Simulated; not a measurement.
Rows from a G0W0 calculation on SnI2 (1T monolayer) (G0W0 on PBE, plane waves, PAW; 6×6×1 mesh, 675 empty bands, screening to 66 eV), in eV. Spin-orbit coupling is left out.

```csv
row,Σx,Σc,Vxc,Z
A,-8.11,-3.19,-11.95,0.76
B,-15.88,1.09,-14.03,0.75
C,-7.13,-3.05,-10.73,0.78
D,-7.56,-3.09,-11.25,0.77
E,-8.25,-3.16,-12.06,0.76
F,-16.64,1.10,-14.82,0.75
```

Question: Which rows are filled states and which are empty ones, and how can one tell?

Filled: B and F. Empty: A, C, D and E. The sign of Σc tells: for a filled state bare exchange, which holds its interaction with itself, lies below Vxc (Σx − Vxc is -1.8 eV or lower here) and screening gives part back as a positive Σc. For an empty state Σx lies above Vxc (+3.6 eV or more) and the Coulomb hole leaves Σc negative.

The run (G0W0, PBE, SnI2, 3 atoms, k-mesh 6×6×1, cutoff 420 eV, 675 empty bands, screening cutoff 66 eV, contour deformation) took 62 s on 1 × NVIDIA H100 80GB HBM3 (shared by up to 6 runs) with 3 threads of AMD EPYC 7R13 (Zen 3), shared host.

[Paths, hosts, dates, memory and timing lines, banners, echoed tables and standing remarks are left out of the program output.]

[Logs are printed without paths, hosts, clocks, repeated set-up lines and the standing remarks that a program may print on its own settings, such as how far it seeks lower states.]

[Runs of the session that timed out or met a known fault of the program may be left out.]

[Cells called generated may have been cut or substituted from an entry of the Crystallography Open Database or the Materials Project.]

[Hosts, paths, dates, database ids (printed as entryN), source tags and the programs' standing remarks are cut or masked in the printed files.]
